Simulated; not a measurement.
# Electron–phonon scattering in BaSiNi in the AlB2 type

Aim: how strongly do electrons couple to phonons in BaSiNi in the AlB2 type, and what resistivity does that give?

Program: an electronic-structure code. Level of theory: DFT PBE, scalar-relativistic, plane waves, PAW; PAW set soft_1. Results are calculated unless marked as measured.

The structure was built from a prototype and need not be the compound's stable phase.

## Step 1: The structure

Symmetry: P-6m2, No. 187, hexagonal system. Conventional cell: a = 4.696 Å, b = 4.696 Å, c = 4.931 Å, α = 90.00°, β = 90.00°, γ = 120.00°. Nearest to Ba lie 6 Ni at 3.66 Å and 6 Si at 3.66 Å. Nearest to Si lie 3 Ni at 2.71 Å and 6 Ba at 3.66 Å. Nearest to Ni lie 3 Si at 2.71 Å and 6 Ba at 3.66 Å. Farther neighbours are not listed.

## Step 2: Rough relaxation

The start is far from rest, so a relaxation with loose thresholds does the first part.

Input file input.yaml:

```yaml
crystal:
  lattice:
    - [4.69581, 0.0, 0.0]
    - [-2.3479, 4.06669, 0.0]
    - [0.0, 0.0, 4.9306]
  atoms:
    - { symbol: Ba, position: [0.0, 0.0, 0.0] }
    - { symbol: Si, position: [0.33333333, 0.66666667, 0.5] }
    - { symbol: Ni, position: [0.66666667, 0.33333333, 0.5] }
kpoints:
  mp_grid: { grid: [6, 6, 4] }
hamiltonian:
  xc: pbe
  pseudopotentials: { kind: paw, paw: { folder: soft_1 } }
scf:
  occupations: { method: gaussian, width: 0.1 }
output:
  forces: true
  stress: true
  eigenvalues: true
relax:
  adjacent_minimum: "off"
  f_tol: 0.05
  max_steps: 80
  cell: { stress_tol: 0.5 }
```

The run is started by

```
$ dft run input.yaml --threads 4 --pin off --max-ram 12288MiB --backend cpu --events-out ev --progress --plain --runs-dir out
```

Numbers of over 12 decimals in the logs are rounded to 6 here.

The program printed:

```text
The last accepted step is kept in <dir> (removed where the run ends without a failure and the disk answers)
Engine: dft, aarch64-unknown-linux-gnu
Pseudopotentials: kind: paw
Pseudopotential: Ba, paw, valence charge 10, recommended cutoff 420 eV (normal), soft_1/Ba.paw
Pseudopotential: Si, paw, valence charge 4, recommended cutoff 420 eV (normal), soft_1/Si.paw
Pseudopotential: Ni, paw, valence charge 18, recommended cutoff 420 eV (normal), soft_1/Ni.paw
Functional definition: PBE
  parameter kappa = 0.804
  parameter beta = 0.066725
  exchange = pbe_x(kappa = kappa, mu = beta*pi^2/3)
  correlation = pbe_c(beta = beta)
Crystal: 3 atoms, lattice volume = 94.157 Å³
Basis set: ecut = 420 eV, 1847 PW (Γ), exchange–correlation on 64×64×72 points (8 copies of the dense FFT grid, shifted against one another)
Bands: 20, of which v1, the nominal top of the filled ones, is band 16 counted from 1 (15 counted from 0)
Symmetry: 12 space group operations
Space group: P-6m2 (ITA 187), of the structure as read, at distance tolerance 4.5e-5 Å
k-points: 21 of 144 (time reversal used)
Non-local potential: Ba, projectors of the file, l = 0: 3, l = 1: 2, l = 2: 2, l = 3: 2
Non-local potential: Si, projectors of the file, l = 0: 2, l = 1: 2, l = 2: 1
Non-local potential: Ni, projectors of the file, l = 0: 3, l = 1: 2, l = 2: 3, l = 3: 1
PAW form: soft (Blöchl's): semilocal exchange-correlation on the pseudo side does not see the compensation charge
PAW one-centre angular grid: Ba, 194 points (default); XC on 64 Gauss nodes
PAW one-centre angular grid: Si, 110 points (default); XC on 64 Gauss nodes
PAW one-centre angular grid: Ni, 590 points (default); XC on 64 Gauss nodes
Initial density: superposition of atomic densities (chi_scale 0.1, normalization cell, long waves kept (reshape's long-wave potential 0.00 eV rms))
Initial wavefunctions: pseudopotential atomic-orbital guess
Functional: x = pbe(κ = 0.804, μ = 0.219515), c = pbe(β = 0.066725)
SCF iter   1: F=—  HF=-12425.624569 eV  |F-HF|=—  |Δ(HF+E_count)|=         —  Δρ=8.89e-2  dr2=6.60e0  ethr=3.10e-3  ⟨swp⟩=7.8  Hψ=2444  notcnv=0
preconditioner: auto → Kerker (q_TF=auto, 2.279 Å⁻¹)  [metal: Δε(μ)=0.049 eV  Ē_g=6.918 eV  σ=0.100 eV  W_gap=0.27  n_scr=20 (ndim 8)  ℏωp=17.9 eV  f_vac=0.000  D(μ)=5.69/eV (n_scr^D=58)]
SCF iter   2: F=—  HF=-12425.252759 eV  |F-HF|=—  |Δ(HF+E_count)|=   3.72e-1  Δρ=3.23e-2  dr2=1.10e0  ethr=3.10e-3  ⟨swp⟩=2.4  Hψ=698  notcnv=0  defer=3
SCF iter   3: F=—  HF=-12425.167689 eV  |F-HF|=—  |Δ(HF+E_count)|=   8.51e-2  Δρ=4.60e-3  dr2=3.75e-2  ethr=3.10e-3  ⟨swp⟩=2.2  Hψ=527  notcnv=0  defer=3
SCF iter   4: F=—  HF=-12425.162010 eV  |F-HF|=—  |Δ(HF+E_count)|=   5.68e-3  Δρ=3.64e-3  dr2=1.02e-2  ethr=1.17e-4  ⟨swp⟩=2.2  Hψ=784  notcnv=0  defer=3
SCF iter   5: F=—  HF=-12425.161516 eV  |F-HF|=—  |Δ(HF+E_count)|=   4.94e-4  Δρ=7.32e-4  dr2=9.35e-4  ethr=3.18e-5  ⟨swp⟩=2.4  Hψ=719  notcnv=0  defer=3
SCF iter   6: F=—  HF=-12425.161854 eV  |F-HF|=—  |Δ(HF+E_count)|=   3.38e-4  Δρ=7.06e-4  dr2=3.13e-4  ethr=2.92e-6  ⟨swp⟩=2.1  Hψ=659  notcnv=0  defer=3
SCF iter   7: F=—  HF=-12425.161853 eV  |F-HF|=—  |Δ(HF+E_count)|=   4.78e-7  Δρ=2.08e-4  dr2=5.60e-5  ethr=9.78e-7  ⟨swp⟩=2.7  Hψ=677  notcnv=0  defer=3
SCF iter   8: F=—  HF=-12425.161870 eV  |F-HF|=—  |Δ(HF+E_count)|=   1.68e-5  Δρ=6.58e-5  dr2=7.76e-6  ethr=1.75e-7  ⟨swp⟩=1.7  Hψ=509  notcnv=0  defer=3
SCF iter   9: F=—  HF=-12425.161870 eV  |F-HF|=—  |Δ(HF+E_count)|=   3.78e-9  Δρ=1.33e-5  dr2=2.96e-7  ethr=2.42e-8  ⟨swp⟩=2.2  Hψ=571  notcnv=0  defer=3
SCF iter  10: F=-12425.161870 eV  HF=-12425.161870 eV  |F-HF|=1.52e-8  |Δ(HF+E_count)|=   3.77e-8  Δρ=5.85e-6  dr2=4.12e-8  ethr=3.13e-10  ⟨swp⟩=6.1  Hψ=1964  notcnv=0
SCF 1 converged in 10 iterations: F = -12425.161870 eV  dr2 = 4.12e-8
  greatest PAW one-centre occupation: 1.001 electrons in one spin orbital (limit 2), on the Ni atom at site 2 (counted from 0), in its partial waves of l = 1
relax step   1: F+E_penalty+E_count = -12425.16186995 eV  Δ(F+E_penalty+E_count) = +0.000e0 eV  max|allowed force component| = 7.093e-17 eV/Å  Δτ_max = 0.0000 Å  P = -8.789 GPa  Ω = 94.157 Å³  (10 SCF iters, dr2 threshold 1.00e-7 eV, accepted)
Crystal: 3 atoms, lattice volume = 83.561 Å³
Basis set: ecut = 420 eV, 1619 PW (Γ), exchange–correlation on 64×64×72 points (8 copies of the dense FFT grid, shifted against one another)
Initial density: handed on by an earlier stage of this run
Initial wavefunctions: those handed on with the density
iter 1 solved again at ethr=1.98e-3 eV; its pass at ethr=3.10e-3 eV (dr2=6.33e-1 eV) is discarded
SCF iter   1: F=—  HF=-12425.797998 eV  |F-HF|=—  |Δ(HF+E_count)|=         —  Δρ=3.03e-2  dr2=6.36e-1  ethr=1.98e-3  ⟨swp⟩=1.0  Hψ=3004  notcnv=0
preconditioner: auto → Resta (q_TF=auto, 2.325 Å⁻¹)  ε∞=8.1  [insulator: Δε(μ)=0.119 eV  Ē_g=7.164 eV  σ=0.100 eV  W_gap=0.59  n_scr=20 (ndim 8)  ℏωp=19.1 eV  f_vac=0.000  D(μ)=3.99/eV (n_scr^D=28)  ε∞_Penn≈8.1]
SCF iter   2: F=—  HF=-12425.763563 eV  |F-HF|=—  |Δ(HF+E_count)|=   3.44e-2  Δρ=9.78e-3  dr2=8.15e-2  ethr=1.98e-3  ⟨swp⟩=2.0  Hψ=475  notcnv=0
preconditioner: auto → Kerker (q_TF=auto, 2.325 Å⁻¹)  [metal: Δε(μ)=0.092 eV  Ē_g=7.204 eV  σ=0.100 eV  W_gap=0.48  n_scr=20 (ndim 8)  ℏωp=19.1 eV  f_vac=0.000  D(μ)=4.17/eV (n_scr^D=28)]
SCF iter   3: F=—  HF=-12425.759385 eV  |F-HF|=—  |Δ(HF+E_count)|=   4.18e-3  Δρ=1.60e-3  dr2=3.22e-3  ethr=2.55e-4  ⟨swp⟩=1.0  Hψ=420  notcnv=0
SCF iter   4: F=—  HF=-12425.759734 eV  |F-HF|=—  |Δ(HF+E_count)|=   3.49e-4  Δρ=5.90e-4  dr2=2.45e-4  ethr=1.01e-5  ⟨swp⟩=1.9  Hψ=488  notcnv=0
SCF iter   5: F=—  HF=-12425.759797 eV  |F-HF|=—  |Δ(HF+E_count)|=   6.30e-5  Δρ=1.54e-4  dr2=2.45e-5  ethr=7.66e-7  ⟨swp⟩=2.5  Hψ=640  notcnv=0
SCF iter   6: F=—  HF=-12425.759805 eV  |F-HF|=—  |Δ(HF+E_count)|=   7.40e-6  Δρ=8.25e-5  dr2=4.59e-6  ethr=7.65e-8  ⟨swp⟩=2.0  Hψ=628  notcnv=0
SCF iter   7: F=—  HF=-12425.759805 eV  |F-HF|=—  |Δ(HF+E_count)|=   1.13e-7  Δρ=3.58e-5  dr2=1.31e-6  ethr=1.43e-8  ⟨swp⟩=2.8  Hψ=731  notcnv=0
SCF iter   8: F=-12425.759805 eV  HF=-12425.759805 eV  |F-HF|=1.81e-8  |Δ(HF+E_count)|=   2.38e-8  Δρ=4.96e-6  dr2=5.55e-8  ethr=9.37e-10  ⟨swp⟩=4.2  Hψ=1774  notcnv=0
SCF 2 converged in 8 iterations: F = -12425.759805 eV  dr2 = 5.55e-8
relax step   2: F+E_penalty+E_count = -12425.75980452 eV  Δ(F+E_penalty+E_count) = -5.979e-1 eV  max|allowed force component| = 1.326e-16 eV/Å  Δτ_max = 0.0000 Å  P = -6.650 GPa  Ω = 83.561 Å³  energy of the carried Pulay correction = +1.114e-3 eV  (8 SCF iters, dr2 threshold 3.00e-7 eV, accepted)
Crystal: 3 atoms, lattice volume = 75.193 Å³
Basis set: ecut = 420 eV, 1463 PW (Γ), exchange–correlation on 64×64×72 points (8 copies of the dense FFT grid, shifted against one another)
iter 1 solved again at ethr=1.27e-3 eV; its pass at ethr=3.10e-3 eV (dr2=4.06e-1 eV) is discarded
SCF iter   1: F=—  HF=-12426.166204 eV  |F-HF|=—  |Δ(HF+E_count)|=         —  Δρ=2.63e-2  dr2=4.07e-1  ethr=1.27e-3  ⟨swp⟩=1.0  Hψ=3236  notcnv=0
preconditioner: auto → Resta (q_TF=auto, 2.366 Å⁻¹)  ε∞=8.4  [insulator: Δε(μ)=0.113 eV  Ē_g=7.400 eV  σ=0.100 eV  W_gap=0.54  n_scr=20 (ndim 8)  ℏωp=20.1 eV  f_vac=0.000  D(μ)=3.15/eV (n_scr^D=22)  ε∞_Penn≈8.4]
SCF iter   2: F=—  HF=-12426.139630 eV  |F-HF|=—  |Δ(HF+E_count)|=   2.66e-2  Δρ=7.86e-3  dr2=4.49e-2  ethr=1.27e-3  ⟨swp⟩=2.1  Hψ=489  notcnv=0
SCF iter   3: F=—  HF=-12426.136992 eV  |F-HF|=—  |Δ(HF+E_count)|=   2.64e-3  Δρ=1.27e-3  dr2=1.49e-3  ethr=1.40e-4  ⟨swp⟩=1.3  Hψ=442  notcnv=0
SCF iter   4: F=—  HF=-12426.137238 eV  |F-HF|=—  |Δ(HF+E_count)|=   2.47e-4  Δρ=6.56e-4  dr2=2.05e-4  ethr=4.66e-6  ⟨swp⟩=2.1  Hψ=726  notcnv=0
SCF iter   5: F=—  HF=-12426.137274 eV  |F-HF|=—  |Δ(HF+E_count)|=   3.58e-5  Δρ=1.11e-4  dr2=1.24e-5  ethr=6.40e-7  ⟨swp⟩=2.6  Hψ=626  notcnv=0
SCF iter   6: F=—  HF=-12426.137281 eV  |F-HF|=—  |Δ(HF+E_count)|=   6.63e-6  Δρ=5.43e-5  dr2=1.78e-6  ethr=3.87e-8  ⟨swp⟩=2.3  Hψ=653  notcnv=0
SCF iter   7: F=-12426.137281 eV  HF=-12426.137281 eV  |F-HF|=8.37e-8  |Δ(HF+E_count)|=   1.33e-7  Δρ=1.27e-5  dr2=1.05e-7  ethr=9.37e-10  ⟨swp⟩=7.5  Hψ=2527  notcnv=0
SCF 3 converged in 7 iterations: F = -12426.137281 eV  dr2 = 1.05e-7
relax step   3: F+E_penalty+E_count = -12426.13728086 eV  Δ(F+E_penalty+E_count) = -3.775e-1 eV  max|allowed force component| = 1.434e-16 eV/Å  Δτ_max = 0.0000 Å  P = -2.955 GPa  Ω = 75.193 Å³  energy of the carried Pulay correction = +2.104e-3 eV  (7 SCF iters, dr2 threshold 3.00e-7 eV, accepted)
[...]
relax step   4: F+E_penalty+E_count = -12426.26953505 eV  Δ(F+E_penalty+E_count) = -1.323e-1 eV  max|allowed force component| = 3.084e-17 eV/Å  Δτ_max = 0.0000 Å  P = +1.703 GPa  Ω = 69.574 Å³  energy of the carried Pulay correction = +2.851e-3 eV  (8 SCF iters, dr2 threshold 3.00e-7 eV, accepted)
[...]
relax step   5: F+E_penalty+E_count = -12426.27866994 eV  Δ(F+E_penalty+E_count) = -9.135e-3 eV  max|allowed force component| = 7.710e-17 eV/Å  Δτ_max = 0.0000 Å  P = -0.381 GPa  Ω = 72.068 Å³  energy of the carried Pulay correction = +2.543e-3 eV  (7 SCF iters, dr2 threshold 3.00e-7 eV, accepted)
[...]
relax step   6: F+E_penalty+E_count = -12426.27966495 eV  Δ(F+E_penalty+E_count) = -9.950e-4 eV  max|allowed force component| = 1.110e-16 eV/Å  Δτ_max = 0.0000 Å  P = -0.033 GPa  Ω = 71.579 Å³  energy of the carried Pulay correction = +2.600e-3 eV  (6 SCF iters, dr2 threshold 3.00e-7 eV, accepted)
Basis set: ecut = 420 eV, 1397 PW (Γ), exchange–correlation on 54×54×72 points (8 copies of the dense FFT grid, shifted against one another)
Initial wavefunctions: pseudopotential atomic-orbital guess (no wavefunctions were taken with the density)
iter 1 solved again at ethr=3.96e-6 eV; its pass at ethr=3.10e-3 eV (dr2=1.27e-3 eV) is discarded
SCF iter   1: F=—  HF=-12426.276842 eV  |F-HF|=—  |Δ(HF+E_count)|=         —  Δρ=3.86e-4  dr2=3.08e-5  ethr=3.96e-6  ⟨swp⟩=2.5  Hψ=3174  notcnv=0
preconditioner: auto → Resta (q_TF=auto, 2.386 Å⁻¹)  ε∞=8.4  [insulator: Δε(μ)=0.112 eV  Ē_g=7.578 eV  σ=0.100 eV  W_gap=0.57  n_scr=20 (ndim 8)  ℏωp=20.6 eV  f_vac=0.000  D(μ)=2.56/eV (n_scr^D=22)  ε∞_Penn≈8.4]
SCF iter   2: F=—  HF=-12426.276954 eV  |F-HF|=—  |Δ(HF+E_count)|=   1.12e-4  Δρ=3.27e-4  dr2=3.47e-5  ethr=9.62e-8  ⟨swp⟩=2.0  Hψ=718  notcnv=0
SCF iter   3: F=—  HF=-12426.276995 eV  |F-HF|=—  |Δ(HF+E_count)|=   4.13e-5  Δρ=1.31e-4  dr2=7.29e-6  ethr=9.62e-8  ⟨swp⟩=2.3  Hψ=603  notcnv=0
SCF iter   4: F=—  HF=-12426.276993 eV  |F-HF|=—  |Δ(HF+E_count)|=   1.89e-6  Δρ=1.92e-5  dr2=1.72e-7  ethr=2.28e-8  ⟨swp⟩=2.2  Hψ=496  notcnv=0
SCF iter   5: F=—  HF=-12426.276994 eV  |F-HF|=—  |Δ(HF+E_count)|=   1.04e-7  Δρ=6.28e-6  dr2=2.92e-8  ethr=5.38e-10  ⟨swp⟩=2.0  Hψ=724  notcnv=0
SCF iter   6: F=-12426.276994 eV  HF=-12426.276994 eV  |F-HF|=3.57e-10  |Δ(HF+E_count)|=   2.68e-9  Δρ=8.00e-7  dr2=3.13e-10  ethr=9.37e-12  ⟨swp⟩=3.1  Hψ=1495  notcnv=0
SCF 7 converged in 6 iterations: F = -12426.276994 eV  dr2 = 3.13e-10
relax step   7: F+E_penalty+E_count = -12426.27699358 eV  Δ(F+E_penalty+E_count) = +2.671e-3 eV  max|allowed force component| = 1.581e-16 eV/Å  Δτ_max = 0.0000 Å  P = -0.037 GPa  Ω = 71.579 Å³  stress off target by 6.19e-2 GPa  SCF on the basis re-selected at this cell (its energy is not comparable with the rows above)  (6 SCF iters)
basis re-selected at this cell: Δ(F+E_penalty+E_count) = +2.671e-3 eV, ΔP = -0.004 GPa vs the last step (what re-selecting the basis moved, of the pressure what is left beyond the Pulay correction that the steps carried, after the strain that the cell walked since its last selection, with what the two solves' SCF thresholds leave and, on support functions, any second-order correction that the steps lacked; it is no measure of the basis error at this ecutwfc). The dense FFT grid was sized anew with the basis: this SCF ran on 27×27×36 points, the steps before it on 32×32×36, so part of this shift can come from that change (see relax.cell in the input reference). [rest of the remark cut]
SCF converged after 6 iterations
Free energy (F): -12426.276994 eV
Harris-Foulkes:  -12426.276994 eV  (|F-HF|=3.57e-10)
Internal energy: -12426.264194 eV  (E = F + TS)
E sigma→0 (E₀):  -12426.270594 eV
Entropy (-TS):   -0.012799 eV (-4.266 meV/atom)
Fermi energy:    9.770503 eV
--- Per-component energies (eV) ---
  E_band       = -446.865178
  E_kinetic    = 541.034699
  E_local      = -4922.368507  (includes V_loc(G=0)·N_el)
  E_nonlocal   = -0.695220
  E_hartree    = 2451.603541
  E_xc         = -366.940729
  E_vxc        = -320.728910  (∫ρ·V_xc dr)
  E_paw        = -7365.987835  (= ΣΔE_a)
  E_vpaw       = -647.313834  (= ΣTr[D̂ρ^β])
  E_aug_tail   = 0.000916  (compensation charges beyond the density's cutoff)
  E_ewald      = -2762.911058
  E_smearing   = -0.012799  (= −TS)
  E_closure    = -0.000000  (closes the sum)
  Σ components = -12426.276994   (vs F -12426.276994, Δ=0.00e0)
--- Forces (eV/Å), atoms counted from 1 ---
  atom   1  Ba     0.00000000    -0.00000000     0.00000000
  atom   2  Si    -0.00000000     0.00000000    -0.00000000
  atom   3  Ni    -0.00000000     0.00000000    -0.00000000
  max |Σ_I F_I| component: 3.03e-16 eV/Å
--- Stress (GPa, compression-positive) ---
       -0.061929      -0.000000       0.000000
       -0.000000      -0.061929       0.000000
       -0.000000       0.000000       0.014314
  P = ⅓ Tr σ = -0.0365 GPa (-0.365 kbar)
--- Band table (eV; the first three rows and the last of 21) ---
  k-point 0: bands = [... 12 lower, 8.2801, 8.2801, 9.2125, 10.3649, 11.2820, 11.2820, 13.3189, 14.4939]
  k-point 1: bands = [... 12 lower, 8.2634, 8.2634, 8.5463, 11.1962, 11.5806, 11.5806, 13.4585, 13.4585]
  k-point 2: bands = [... 12 lower, 8.2425, 8.2425, 8.4150, 11.8838, 12.2943, 12.2943, 12.6156, 12.6156]
  k-point 20: bands = [... 12 lower, 8.0719, 8.2831, 8.2943, 8.4771, 9.9860, 11.0179, 14.3382, 14.5593]
--- Relaxed structure (6 steps of the walk, 6 accepted, 1 SCFs on fresh bases) ---
  F+E_penalty+E_count = -12426.27699358 eV   max|allowed force component| = 1.581e-16 eV/Å   (the final SCF, on the basis selected at the relaxed cell)
  cell:  # Å, volume = 71.5788 Å³
    - [4.036186, -2.4812475450867523e-6, 9.686497530982822e-18]
    - [-2.018091, 3.495441, -4.843243608501229e-18]
    - [1.0170822315691642e-17, 0, 5.073541]
  atoms:
    - { symbol: Ba, position: [0, 0, 0] }
    - { symbol: Si, position: [0.333333, 0.666667, 0.5] }
    - { symbol: Ni, position: [0.666667, 0.333333, 0.5] }
```

Run time: 12 s. Hardware: 4 threads of Arm Neoverse V1, shared host; peak memory 0.45 GiB; 44 s of CPU time.

This run has no spin polarisation, although Ni can carry a moment.

Relaxation path:

```tsv
step	energy less that of the first step (eV)	largest force component (eV/Å)	pressure (GPa)	volume (Å³)
1	0.0000	0.0000	-8.79	94.16
2	-0.5979	0.0000	-6.65	83.56
3	-0.9754	0.0000	-2.95	75.19
4	-1.1077	0.0000	1.70	69.57
5	-1.1168	0.0000	-0.38	72.07
6	-1.1178	0.0000	-0.03	71.58
7*	-1.1151	0.0000	-0.04	71.58
```

Relaxation steps marked * repeat the geometry before them on a plane-wave basis chosen anew for their cell, so energy and pressure can jump there.

The run keeps the 12 symmetry operations that it works with, so distortions that break them were not tested.

```tsv
cell as run	before	after	change
a (Å)	4.696	4.036	-14.0 %
b (Å)	4.696	4.036	-14.0 %
c (Å)	4.931	5.074	+2.9 %
volume (Å³/atom)	31.39	23.86	-24.0 %
```

The relaxed structure:

```xyz
3
Lattice="4.0362 0.0000 0.0000 -2.0181 3.4954 0.0000 0.0000 0.0000 5.0735" Properties=species:S:1:pos:R:3 pbc="T T T"
Ba    0.0000    0.0000    0.0000
Si    0.0000    2.3303    2.5368
Ni    2.0181    1.1651    2.5368
```

This step gave:

| Item | Value |
| --- | --- |
| pressure | -0.03651 GPa |
| volume per atom | 23.86 Å³/atom |
| metallic on mesh | yes |
| gap on the k-mesh | 0 eV |

The largest force is now zero by symmetry and the largest stress component 0.062 GPa.

## Step 3: Relaxation

Lattice constant and positions set the bands and the force constants, so the cell is relaxed first.

input.yaml, the sections that differ from step 2:

```yaml
crystal:
  lattice:
    - [4.0361862048, -2.4812e-06, 0.0]
    - [-2.0180909536, 3.4954410283, 0.0]
    - [0.0, 0.0, 5.0735407842]
  atoms:
    - { symbol: Ba, position: [0.0, 0.0, 0.0] }
    - { symbol: Si, position: [0.3333333333, 0.6666666667, 0.5] }
    - { symbol: Ni, position: [0.6666666667, 0.3333333333, 0.5] }
kpoints:
  mp_grid: { grid: [9, 9, 6] }
relax:
  adjacent_minimum: "off"
  f_tol: 0.005
  max_steps: 80
  cell: { stress_tol: 0.05 }
# hamiltonian, scf, output: as in step 2
```

The program printed:

```text
[the first part of the log is left out]
  E_vxc        = -320.678562  (∫ρ·V_xc dr)
  E_paw        = -7365.848848  (= ΣΔE_a)
  E_vpaw       = -647.055523  (= ΣTr[D̂ρ^β])
  E_aug_tail   = 0.000928  (compensation charges beyond the density's cutoff)
  E_ewald      = -2763.689861
  E_smearing   = -0.018391  (= −TS)
  E_closure    = 0.000000  (closes the sum)
  Σ components = -12426.236764   (vs F -12426.236764, Δ=0.00e0)
[...]
--- Stress (GPa, compression-positive) ---
       -0.034872       0.000000       0.000000
        0.000000      -0.034872       0.000000
        0.000000       0.000000      -0.021623
  P = ⅓ Tr σ = -0.0305 GPa (-0.305 kbar)
--- Band table (eV; the first three rows and the last of 48) ---
[...]
--- Relaxed structure (3 steps of the walk, 3 accepted, 1 SCFs on fresh bases) ---
[...]
cell:  # Å, volume = 71.6597 Å³
    - [4.046909, -2.48780177527673e-6, 0.0]
    - [-2.023452, 3.504727, 0.0]
    - [0.0, 0.0, 5.052401]
  atoms:
    - { symbol: Ba, position: [0, 0, 0.0] }
    - { symbol: Si, position: [0.333333, 0.666667, 0.5] }
    - { symbol: Ni, position: [0.666667, 0.333333, 0.5] }
```

Run time: 9.9 s. Hardware: 4 threads; peak memory 0.47 GiB.

Step by step:

```tsv
step	energy less that of the first step (eV)	largest force component (eV/Å)	pressure (GPa)	volume (Å³)
1	0.0000	0.0000	0.07	71.58
2	-0.0004	0.0000	0.12	71.50
3	-0.0005	0.0000	-0.03	71.66
4	-0.0005	0.0000	-0.03	71.66
```

The log counts 1 steps on a newly chosen plane-wave basis, not all of them marked here; energy and pressure can jump at such steps.

```tsv
conventional cell, symmetrised	before	after	change
a (Å)	4.036	4.047	+0.3 %
b (Å)	4.036	4.047	+0.3 %
c (Å)	5.074	5.052	-0.4 %
volume (Å³/atom)	23.86	23.89	+0.1 %
```

Final coordinates:

```cif
data_structure
_symmetry_space_group_name_H-M 'P 1'
_symmetry_Int_Tables_number 1
_cell_length_a 4.0469
_cell_length_b 4.0469
_cell_length_c 5.0524
_cell_angle_alpha 90.000
_cell_angle_beta 90.000
_cell_angle_gamma 120.000
_cell_volume 71.66
loop_
_atom_site_label
_atom_site_type_symbol
_atom_site_fract_x
_atom_site_fract_y
_atom_site_fract_z
_atom_site_occupancy
Ba1 Ba 0.00000 0.00000 0.00000 1
Si2 Si 0.33333 0.66667 0.50000 1
Ni3 Ni 0.66667 0.33333 0.50000 1
```

Numbers from this step:

- pressure: -0.03046 GPa
- volume per atom: 23.89 Å³/atom

The largest force is now zero by symmetry and the largest stress component 0.035 GPa.

(Part 1 of 4 ends here.)

[Logs are printed without paths, hosts, clocks, repeated set-up lines and the standing remarks that a program may print on its own settings, such as how far it seeks lower states.]

[Hosts, paths, dates, database ids (printed as entryN), source tags and the programs' standing remarks are cut or masked in the printed files.]
